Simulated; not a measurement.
# Sc2NS2 MXene monolayer in a perpendicular field, part 3 of 4

Wanted: the out-of-plane response of the Sc2NS2 MXene monolayer. A positive field points along +c.

Plane-wave DFT, PBE-D3(BJ), built-in PAW (set soft_1); PAW set soft_1 (the session's first sound run).

So far, equivalent conductor thickness p/(ε₀AE) (Å): step 9 (response, atoms held) 7.80.

### Step 10. Relaxing in the field, field 0.1 V/Å

This step: plane-wave DFT, PBE-D3(BJ), built-in PAW (set soft_1); PAW set soft_1.

Now the atoms may follow the field. A weak field makes forces of meV/Å to tens of meV/Å, so the force tolerance is set well below the usual one.

The input, input.yaml:

```yaml
crystal:
  lattice:
    - [3.2936762359, 0.0, 0.0]
    - [-1.646838118, 2.8524072922, 0.0]
    - [0.0, 0.0, 23.8788590768]
  atoms:
    - { symbol: S, position: [0.3333333333, 0.6666666667, 0.3769024295] }
    - { symbol: Sc, position: [0.6666666667, 0.3333333333, 0.4468528193] }
    - { symbol: "N", position: [0.0, 0.0, 0.5] }
    - { symbol: Sc, position: [0.3333333333, 0.6666666667, 0.5531471807] }
    - { symbol: S, position: [0.6666666667, 0.3333333333, 0.6230975705] }
kpoints:
  mp_grid: { grid: [12, 12, 1] }
hamiltonian:
  xc: pbe
  dispersion: d3bj
  pseudopotentials: { kind: paw, paw: { folder: soft_1 } }
scf:
  occupations: { method: fermi_dirac, width: 0.02585 }
  convergence: { dr2_threshold: 1.0e-10 }
efield:
  axis: 3
  dipole_correction: true
  ramp_position: 0.9477
  ramp_width: 0.1047
  amplitude: 0.1
relax:
  f_tol: 0.001
  max_steps: 60
output:
  write_potential: true
  write_density: true
  volumetric_format: npy
```

On the command line:

```sh
$ dft run input.yaml --threads 4 --pin off --max-ram 6144MiB --backend cpu --events-out ev --progress --plain --runs-dir out
```

Numbers of over 12 decimals in the logs are rounded to 6 here.

What it wrote:

```text
[...]
Crystal: 5 atoms, lattice volume = 224.340 Å³
Basis set: ecut = 420 eV, 4495 PW (Γ), exchange–correlation on 48×48×320 points (8 copies of the dense FFT grid, shifted against one another)
Bands: 25, of which v1, the nominal top of the filled ones, is band 20 counted from 1 (19 counted from 0)
Symmetry: 6 space group operations
k-points: 19 of 144 (time reversal used)
[...]
SCF iter   1: F=—  HF=-6471.276767 eV  |F-HF|=—  |Δ(HF+E_count)|=         —  Δρ=6.11e-2  dr2=1.38e1  ethr=3.10e-3  p=0.042 e·Å  D=3.38e-2 V/Å  ΔV_dip=-0.81 eV  dr2_dipole=6.05e-5  V_vac-E_F(+/−)=9.21/7.95 eV  ⟨swp⟩=8.3  Hψ=2693  notcnv=0
[...]
SCF iter  13: F=-6468.172228 eV  HF=-6468.172228 eV  |F-HF|=2.05e-9  |Δ(HF+E_count)|=   5.50e-9  Δρ=1.68e-7  dr2=8.71e-11  ethr=1.00e-12  p=0.041 e·Å  D=3.28e-2 V/Å  ΔV_dip=-0.78 eV  dr2_dipole=2.42e-11  V_vac-E_F(+/−)=7.40/6.11 eV  ⟨swp⟩=8.7  Hψ=2830  notcnv=0
SCF 1 converged in 13 iterations: F = -6468.172228 eV  dr2 = 8.71e-11
[...]
relax step   1: F+E_penalty+E_count = -6468.17222757 eV  Δ(F+E_penalty+E_count) = +0.000e0 eV  max|allowed force component| = 1.004e-2 eV/Å  Δτ_max = 0.0000 Å  (13 SCF iters, accepted)
[...]
SCF iter   7: F=-6468.172233 eV  HF=-6468.172233 eV  |F-HF|=4.58e-10  |Δ(HF+E_count)|=   2.28e-9  Δρ=9.75e-8  dr2=3.33e-11  ethr=1.00e-12  p=0.041 e·Å  D=3.29e-2 V/Å  ΔV_dip=-0.78 eV  dr2_dipole=8.29e-12  V_vac-E_F(+/−)=7.40/6.11 eV  ⟨swp⟩=8.0  Hψ=2615  notcnv=0
SCF 2 converged in 7 iterations: F = -6468.172233 eV  dr2 = 3.33e-11
[...]
relax step   2: F+E_penalty+E_count = -6468.17223322 eV  Δ(F+E_penalty+E_count) = -5.643e-6 eV  max|allowed force component| = 2.979e-3 eV/Å  Δτ_max = 0.0010 Å  (7 SCF iters, accepted)
SCF iter   1: F=—  HF=-6468.172371 eV  |F-HF|=—  |Δ(HF+E_count)|=         —  Δρ=2.44e-5  dr2=2.28e-5  ethr=4.44e-7  p=0.041 e·Å  D=3.29e-2 V/Å  ΔV_dip=-0.78 eV  dr2_dipole=6.62e-6  V_vac-E_F(+/−)=7.40/6.11 eV  ⟨swp⟩=1.0  Hψ=779  notcnv=0  defer=20
[...]
SCF iter   6: F=-6468.172234 eV  HF=-6468.172234 eV  |F-HF|=2.97e-10  |Δ(HF+E_count)|=   1.15e-9  Δρ=8.34e-8  dr2=1.49e-11  ethr=1.00e-12  p=0.041 e·Å  D=3.28e-2 V/Å  ΔV_dip=-0.78 eV  dr2_dipole=2.74e-13  V_vac-E_F(+/−)=7.40/6.11 eV  ⟨swp⟩=8.0  Hψ=2643  notcnv=0
SCF 3 converged in 6 iterations: F = -6468.172234 eV  dr2 = 1.49e-11
relax step   3: F+E_penalty+E_count = -6468.17223385 eV  Δ(F+E_penalty+E_count) = -6.307e-7 eV  max|allowed force component| = 1.024e-3 eV/Å  Δτ_max = 0.0003 Å  (6 SCF iters, accepted)
SCF iter   1: F=—  HF=-6468.172371 eV  |F-HF|=—  |Δ(HF+E_count)|=         —  Δρ=7.48e-6  dr2=1.72e-6  ethr=3.06e-8  p=0.041 e·Å  D=3.28e-2 V/Å  ΔV_dip=-0.78 eV  dr2_dipole=5.23e-7  V_vac-E_F(+/−)=7.40/6.11 eV  ⟨swp⟩=2.0  Hψ=1083  notcnv=0  defer=20
[...]
SCF iter   5: F=-6468.172234 eV  HF=-6468.172234 eV  |F-HF|=1.13e-10  |Δ(HF+E_count)|=   1.64e-9  Δρ=1.13e-7  dr2=5.73e-11  ethr=1.00e-12  p=0.041 e·Å  D=3.28e-2 V/Å  ΔV_dip=-0.78 eV  dr2_dipole=6.66e-13  V_vac-E_F(+/−)=7.40/6.11 eV  ⟨swp⟩=8.2  Hψ=2723  notcnv=0
SCF 4 converged in 5 iterations: F = -6468.172234 eV  dr2 = 5.73e-11
relax step   4: F+E_penalty+E_count = -6468.17223391 eV  Δ(F+E_penalty+E_count) = -6.595e-8 eV  max|allowed force component| = 7.383e-4 eV/Å  Δτ_max = 0.0001 Å  (5 SCF iters, accepted)
[...]
the band table was solved once a step of the walk had ended and its energy, with any forces and stress, was formed, with the checks that follow a solve (3244 applications of the Hamiltonian). They found nothing against the state; the energy, forces and stress were not computed again (output.eigenvalues in the input reference)
SCF converged after 5 iterations
Free energy (F): -6468.172234 eV
[...]
Internal energy: -6468.168387 eV  (E = F + TS)
E sigma→0 (E₀):  -6468.170311 eV
Entropy (-TS):   -0.003847 eV (-0.769 meV/atom)
Fermi energy:    -1.255686 eV
Dipole field:    D = 0.032840 V/Å  (p = 0.040714 e·Å, saw-weighted, corrected)
Work function:   not extracted (applied field tilts the vacuum); planar V_es + V_field profile in the machine report
[...]
--- Forces (eV/Å), atoms counted from 1 ---
  atom   1  S      0.00000000     0.00000000    -0.00020359
  atom   2  Sc    -0.00000000    -0.00000000     0.00067011
  atom   3  N      0.00000000     0.00000000    -0.00073849
  atom   4  Sc     0.00000000     0.00000000     0.00046448
  atom   5  S      0.00000000    -0.00000000    -0.00019344
  max |Σ_I F_I| component: 9.25e-7 eV/Å
--- Band table (eV; the first three rows and the last of 19) ---
  k-point 0: bands = [... 16 lower, -0.9485, -0.9485, -0.2289, -0.2289, 1.2465, 1.3287, 1.3287, 2.2857, ... 1 higher]
  k-point 1: bands = [... 16 lower, -1.1129, -0.9937, -0.7828, -0.4316, 1.1448, 1.4616, 1.5163, 2.3954, ... 1 higher]
  k-point 2: bands = [... 16 lower, -1.8684, -1.5194, -1.1385, -0.7870, 0.7243, 1.7577, 1.8572, 2.3603, ... 1 higher]
  k-point 18: bands = [... 16 lower, -3.3795, -3.3722, -2.6594, -2.6410, 2.0238, 2.0241, 2.0837, 3.1683, ... 1 higher]
--- Relaxed structure (4 steps of the walk, 4 accepted, 0 SCFs on fresh bases) ---
  F+E_penalty+E_count = -6468.17223391 eV   max|allowed force component| = 7.383e-4 eV/Å
  atoms:
    - { symbol: S, position: [0.333333, 0.666667, 0.376900] }
    - { symbol: Sc, position: [0.666667, 0.333333, 0.446854] }
    - { symbol: N, position: [0, 0, 0.499973] }
    - { symbol: Sc, position: [0.333333, 0.666667, 0.553146] }
    - { symbol: S, position: [0.666667, 0.333333, 0.623127] }
```

It took 15 s on 4 threads of Arm Neoverse N1, shared host; peak memory 0.49 GiB; 57 s of CPU time.

Hardly anything moved in the relaxation; the energy changed by under 0.2 meV an atom.

This step gave:

| Item | Value |
| --- | --- |
| energy at zero smearing | -6468.1703 eV |
| dipole along the normal | 0.04071 e·Å |

The relaxation took 4 steps and lowered the energy by 6.3e-6 eV; the largest force on the free atoms ends at 7.4e-4 eV/Å.

The dipole is 0.0407 e·Å.

### Step 11. Relaxing in the field, field -0.1 V/Å

The opposite sign, again from the field-free geometry; the difference of the two cancels what relaxes without a field.

input.yaml, as its differences from that of step 10:

```diff
@@ -25,3 +25,3 @@
   ramp_width: 0.1047
-  amplitude: 0.1
+  amplitude: -0.1
 relax:
```

What it wrote:

```text
[...]
Crystal: 5 atoms, lattice volume = 224.340 Å³
Basis set: ecut = 420 eV, 4495 PW (Γ), exchange–correlation on 48×48×320 points (8 copies of the dense FFT grid, shifted against one another)
Bands: 25, of which v1, the nominal top of the filled ones, is band 20 counted from 1 (19 counted from 0)
Symmetry: 6 space group operations
k-points: 19 of 144 (time reversal used)
[...]
--- Relaxed structure (4 steps of the walk, 4 accepted, 0 SCFs on fresh bases) ---
  F+E_penalty+E_count = -6468.17223392 eV   max|allowed force component| = 7.395e-4 eV/Å
  atoms:
    - { symbol: S, position: [0.333333, 0.666667, 0.376873] }
    - { symbol: Sc, position: [0.666667, 0.333333, 0.446854] }
    - { symbol: N, position: [0, 0, 0.500027] }
    - { symbol: Sc, position: [0.333333, 0.666667, 0.553146] }
    - { symbol: S, position: [0.666667, 0.333333, 0.623100] }
[key lines of the parts left out:]
SCF converged after 5 iterations
Free energy (F): -6468.172234 eV
Fermi energy:    -1.255526 eV
Dipole field:    D = -0.032840 V/Å  (p = -0.040715 e·Å, saw-weighted, corrected)
```

Elapsed: 15 s, on 4 threads; peak memory 0.48 GiB.

Hardly anything moved in the relaxation; the energy changed by under 0.2 meV an atom.

Numbers from this step:

```
dipole along the normal : -0.04071 e·Å
```

The relaxation took 4 steps and lowered the energy by 6.3e-6 eV; the largest force on the free atoms ends at 7.4e-4 eV/Å.

The dipole is -0.0407 e·Å.

### Step 12. Response, atoms relaxed

This step: plane-wave DFT, PBE-D3(BJ), built-in PAW (set soft_1); response to a field along the normal, atoms relaxed; PAW set soft_1.

The same analysis on the two relaxed runs holds the ionic part too; their mesh is coarser, so small differences from the held value can come from that.

This step gave:

* equivalent conductor thickness p/(ε₀AE): 7.842 Å
* distance between the outer atoms: 5.880 Å

The dipole of the cell by applied field:

```tsv
applied field (V/Å)	dipole of the cell (e·Å)
-0.1000	-0.0407
0.1000	0.0407
```

Local field over the applied field, running mean. From the potentials at -0.1 and 0.1 V/Å; running mean over 2.5 Å. Local field over applied field against z:

z (Å), local field over applied field and a bar from the least value:
```
     4.03      1.000 ##############################
     4.48      0.999 ##############################
     4.93      0.998 ##############################
     5.37      0.995 ##############################
     5.67      0.990 ##############################
     6.12      0.973 #############################
     6.57      0.933 ############################
     7.01      0.859 ##########################
     7.46      0.718 ######################
     7.91      0.547 #################
     8.36      0.362 ###########
     8.81      0.216 #######
     9.10      0.131 ####
     9.55      0.033 ##
    10.00     -0.013 
    10.45     -0.020 
    10.89      0.038 ##
    11.34      0.030 #
    11.79      0.010 #
    12.09      0.010 #
    12.54      0.030 #
    12.98      0.038 ##
    13.43     -0.020 
    13.88     -0.013 
    14.33      0.033 ##
    14.78      0.131 ####
    15.07      0.216 #######
    15.52      0.362 ###########
    15.97      0.547 #################
    16.42      0.718 ######################
    16.86      0.859 ##########################
    17.31      0.933 ############################
    17.76      0.973 #############################
    18.21      0.990 ##############################
    18.51      0.995 ##############################
    18.95      0.998 ##############################
    19.40      0.999 ##############################
    19.85      1.000 ##############################
```

Electrons, planar mean, per unit field. Induced electron density against z:

```tsv
z (Å)	induced electron density (e/Å³ per V/Å)
4.5	2.1e-6
5.0	7.5e-6
5.5	2.7e-5
6.0	9.1e-5
6.5	2.9e-4
7.0	8.1e-4
7.5	0.00190
8.0	0.00256
8.5	0.00118
9.0	0.00141
9.5	0.00192
10.0	5.8e-4
10.5	-5.4e-5
11.0	0.00174
11.5	0.00515
12.0	-8.8e-4
12.5	-0.00449
13.0	-0.00105
13.5	1.2e-4
14.0	-0.00110
14.5	-0.00182
15.0	-0.00130
15.5	-0.00147
16.0	-0.00262
16.5	-0.00159
17.0	-6.4e-4
17.5	-2.2e-4
18.0	-6.8e-5
18.5	-2.0e-5
19.0	-5.4e-6
19.5	-1.4e-6
```

The induced dipole is that of a conductor 7.84 Å thick.

### Step 13. Same geometry, cutoff 420 eV, functional LDA

This step: plane-wave DFT, LDA, built-in PAW (set soft_1); PAW set soft_1.

The geometry is kept and the functional is LDA; other changes against the main runs: SCF threshold 1.0e-10 → 1.0e-09 eV, k-mesh 18×18×1 → 6×6×1 and no dispersion term, which doesn't act on the electrons.

input.yaml, the sections that differ from step 11:

```yaml
kpoints:
  mp_grid: { grid: [6, 6, 1] }
hamiltonian:
  xc: lda
  pseudopotentials: { kind: paw, paw: { folder: soft_1 }, xc_functional: pbe }
scf:
  occupations: { method: fermi_dirac, width: 0.02585 }
  convergence: { dr2_threshold: 1.0e-09 }
efield:
  axis: 3
  dipole_correction: true
  ramp_position: 0.9477
  ramp_width: 0.1047
  amplitude: 0.1
# crystal, output: as in step 11
# relax: removed
```

What it wrote:

```text
[...]
Crystal: 5 atoms, lattice volume = 224.340 Å³
Basis set: ecut = 420 eV, 4495 PW (Γ)
Bands: 25, of which v1, the nominal top of the filled ones, is band 20 counted from 1 (19 counted from 0)
Symmetry: 6 space group operations
k-points: 7 of 36 (time reversal used)
[...]
SCF iter   1: F=—  HF=-6301.553621 eV  |F-HF|=—  |Δ(HF+E_count)|=         —  Δρ=5.89e-2  dr2=1.36e1  ethr=3.10e-3  p=0.042 e·Å  D=3.38e-2 V/Å  ΔV_dip=-0.81 eV  dr2_dipole=2.72e-6  V_vac-E_F(+/−)=9.45/8.19 eV  ⟨swp⟩=8.9  Hψ=1022  notcnv=0
[...]
SCF iter  14: F=-6298.463738 eV  HF=-6298.463738 eV  |F-HF|=4.00e-11  |Δ(HF+E_count)|=  3.00e-10  Δρ=9.14e-8  dr2=2.80e-11  ethr=2.56e-12  p=0.040 e·Å  D=3.26e-2 V/Å  ΔV_dip=-0.78 eV  dr2_dipole=1.95e-12  V_vac-E_F(+/−)=7.60/6.31 eV  ⟨swp⟩=10.4  Hψ=586  notcnv=0
SCF 1 converged in 14 iterations: F = -6298.463738 eV  dr2 = 2.80e-11
[...]
SCF converged after 14 iterations
Free energy (F): -6298.463738 eV
[...]
Internal energy: -6298.457299 eV  (E = F + TS)
E sigma→0 (E₀):  -6298.460518 eV
Entropy (-TS):   -0.006439 eV (-1.288 meV/atom)
Fermi energy:    -1.466663 eV
Dipole field:    D = 0.032586 V/Å  (p = 0.040399 e·Å, saw-weighted, corrected)
Work function:   not extracted (applied field tilts the vacuum); planar V_es + V_field profile in the machine report
[...]
--- Band table (eV; the first three rows and the last of 7) ---
  k-point 0: bands = [... 16 lower, -1.1774, -1.1774, -0.4323, -0.4323, 0.9095, 0.9914, 0.9914, 1.9832, ... 1 higher]
  k-point 1: bands = [... 16 lower, -2.0972, -1.7343, -1.3632, -1.0091, 0.3903, 1.4349, 1.5313, 2.0457, ... 1 higher]
  k-point 2: bands = [... 16 lower, -3.0058, -2.4015, -1.7529, -1.4827, -0.4779, 1.7617, 2.2293, 2.3621, ... 1 higher]
  k-point 6: bands = [... 16 lower, -3.6196, -3.6044, -2.8584, -2.8320, 1.7089, 1.7132, 1.7553, 2.8556, ... 1 higher]
```

Elapsed: 3 s, on 4 threads; peak memory 0.43 GiB; 11 s of CPU time.

This step gave:

- energy at zero smearing: -6298.4605 eV
- dipole along the normal: 0.04040 e·Å

The dipole is 0.0404 e·Å.

### Step 14. Same geometry, cutoff 420 eV, functional LDA (run 2)

The same run in the opposite field.

input.yaml, as its differences from that of step 13:

```diff
@@ -24,3 +24,3 @@
   ramp_width: 0.1047
-  amplitude: 0.1
+  amplitude: -0.1
 output:
```

What it wrote:

```text
[...]
Crystal: 5 atoms, lattice volume = 224.340 Å³
Basis set: ecut = 420 eV, 4495 PW (Γ)
Bands: 25, of which v1, the nominal top of the filled ones, is band 20 counted from 1 (19 counted from 0)
Symmetry: 6 space group operations
k-points: 7 of 36 (time reversal used)
[...]
k-point 0: bands = [... 16 lower, -1.1772, -1.1772, -0.4321, -0.4321, 0.9096, 0.9916, 0.9916, 1.9834, ... 1 higher]
  k-point 1: bands = [... 16 lower, -2.0971, -1.7341, -1.3630, -1.0089, 0.3904, 1.4351, 1.5315, 2.0458, ... 1 higher]
  k-point 2: bands = [... 16 lower, -3.0056, -2.4013, -1.7527, -1.4825, -0.4778, 1.7619, 2.2294, 2.3623, ... 1 higher]
  k-point 6: bands = [... 16 lower, -3.6194, -3.6043, -2.8583, -2.8318, 1.7090, 1.7134, 1.7554, 2.8557, ... 1 higher]
[key lines of the parts left out:]
SCF converged after 13 iterations
Free energy (F): -6298.463738 eV
Fermi energy:    -1.466501 eV
Dipole field:    D = -0.032569 V/Å  (p = -0.040378 e·Å, saw-weighted, corrected)
```

Elapsed: 3 s, on 4 threads; peak memory 0.43 GiB.

The dipole is -0.0404 e·Å.

### Step 15. Response at this level

This step: plane-wave DFT, LDA, built-in PAW (set soft_1); response to a field along the normal, atoms held; PAW set soft_1.

The two signs of the field give the slope at this level.

This step gave:

```yaml
equivalent_conductor_thickness_p_eps_0ae: 7.779 Å
distance_between_the_outer_atoms: 5.879 Å
```

The induced dipole is that of a conductor 7.78 Å thick.

### Step 16. Same geometry, cutoff 420 eV, functional PBE

This step: plane-wave DFT, PBE, built-in PAW (set soft_1); PAW set soft_1.

The geometry is kept and the functional is PBE; other changes against the main runs: SCF threshold 1.0e-10 → 1.0e-09 eV, k-mesh 18×18×1 → 6×6×1 and no dispersion term, which doesn't act on the electrons.

input.yaml, as its differences from that of step 14:

```diff
@@ -14,4 +14,4 @@
 hamiltonian:
-  xc: lda
-  pseudopotentials: { kind: paw, paw: { folder: soft_1 }, xc_functional: pbe }
+  xc: pbe
+  pseudopotentials: { kind: paw, paw: { folder: soft_1 } }
 scf:
@@ -24,3 +24,3 @@
   ramp_width: 0.1047
-  amplitude: -0.1
+  amplitude: 0.1
 output:
```

What it wrote:

```text
[...]
Crystal: 5 atoms, lattice volume = 224.340 Å³
Basis set: ecut = 420 eV, 4495 PW (Γ)
Bands: 25, of which v1, the nominal top of the filled ones, is band 20 counted from 1 (19 counted from 0)
Symmetry: 6 space group operations
k-points: 7 of 36 (time reversal used)
[...]
k-point 0: bands = [... 16 lower, -0.9629, -0.9629, -0.2375, -0.2375, 1.2250, 1.3037, 1.3037, 2.2675, ... 1 higher]
  k-point 1: bands = [... 16 lower, -1.8793, -1.5265, -1.1519, -0.7980, 0.7023, 1.7375, 1.8330, 2.3370, ... 1 higher]
  k-point 2: bands = [... 16 lower, -2.7991, -2.2042, -1.5423, -1.2776, -0.1642, 2.0586, 2.5277, 2.6583, ... 1 higher]
  k-point 6: bands = [... 16 lower, -3.3924, -3.3770, -2.6722, -2.6453, 2.0005, 2.0051, 2.0624, 3.1478, ... 1 higher]
[key lines of the parts left out:]
SCF converged after 14 iterations
Free energy (F): -6466.717325 eV
Fermi energy:    -1.261203 eV
Dipole field:    D = 0.032492 V/Å  (p = 0.040283 e·Å, saw-weighted, corrected)
```

Run time: 3.1 s. Hardware: 4 threads; peak memory 0.44 GiB; 11 s of CPU time.

The dipole is 0.0403 e·Å.

### Step 17. Same geometry, cutoff 420 eV, functional PBE (run 2)

The same run in the opposite field.

input.yaml, as its differences from that of step 16:

```diff
@@ -24,3 +24,3 @@
   ramp_width: 0.1047
-  amplitude: 0.1
+  amplitude: -0.1
 output:
```

What it wrote:

```text
[...]
Crystal: 5 atoms, lattice volume = 224.340 Å³
Basis set: ecut = 420 eV, 4495 PW (Γ)
Bands: 25, of which v1, the nominal top of the filled ones, is band 20 counted from 1 (19 counted from 0)
Symmetry: 6 space group operations
k-points: 7 of 36 (time reversal used)
[...]
k-point 0: bands = [... 16 lower, -0.9627, -0.9627, -0.2374, -0.2374, 1.2252, 1.3038, 1.3038, 2.2676, ... 1 higher]
  k-point 1: bands = [... 16 lower, -1.8792, -1.5263, -1.1517, -0.7979, 0.7025, 1.7376, 1.8331, 2.3372, ... 1 higher]
  k-point 2: bands = [... 16 lower, -2.7989, -2.2040, -1.5421, -1.2774, -0.1640, 2.0587, 2.5278, 2.6584, ... 1 higher]
  k-point 6: bands = [... 16 lower, -3.3922, -3.3768, -2.6721, -2.6452, 2.0007, 2.0053, 2.0626, 3.1480, ... 1 higher]
[key lines of the parts left out:]
SCF converged after 14 iterations
Free energy (F): -6466.717325 eV
Fermi energy:    -1.261042 eV
Dipole field:    D = -0.032489 V/Å  (p = -0.040280 e·Å, saw-weighted, corrected)
```

Run time: 3.1 s. Hardware: 4 threads; peak memory 0.44 GiB; 11 s of CPU time.

The dipole is -0.0403 e·Å.

### Step 18. Response at this level

This step: plane-wave DFT, PBE, built-in PAW (set soft_1); response to a field along the normal, atoms held; PAW set soft_1.

The induced dipole is that of a conductor 7.76 Å thick.

[end of part 3 of 4]

[Logs are printed without paths, hosts, clocks, repeated set-up lines and the standing remarks that a program may print on its own settings, such as how far it seeks lower states.]

[Hosts, paths, dates, database ids (printed as entryN), source tags and the programs' standing remarks are cut or masked in the printed files.]

[Maps of the electrostatic potential energy from the program leave out the sawtooth potential of an applied field or a dipole correction, so their vacuum need not be flat; planar profiles and work functions include it.]
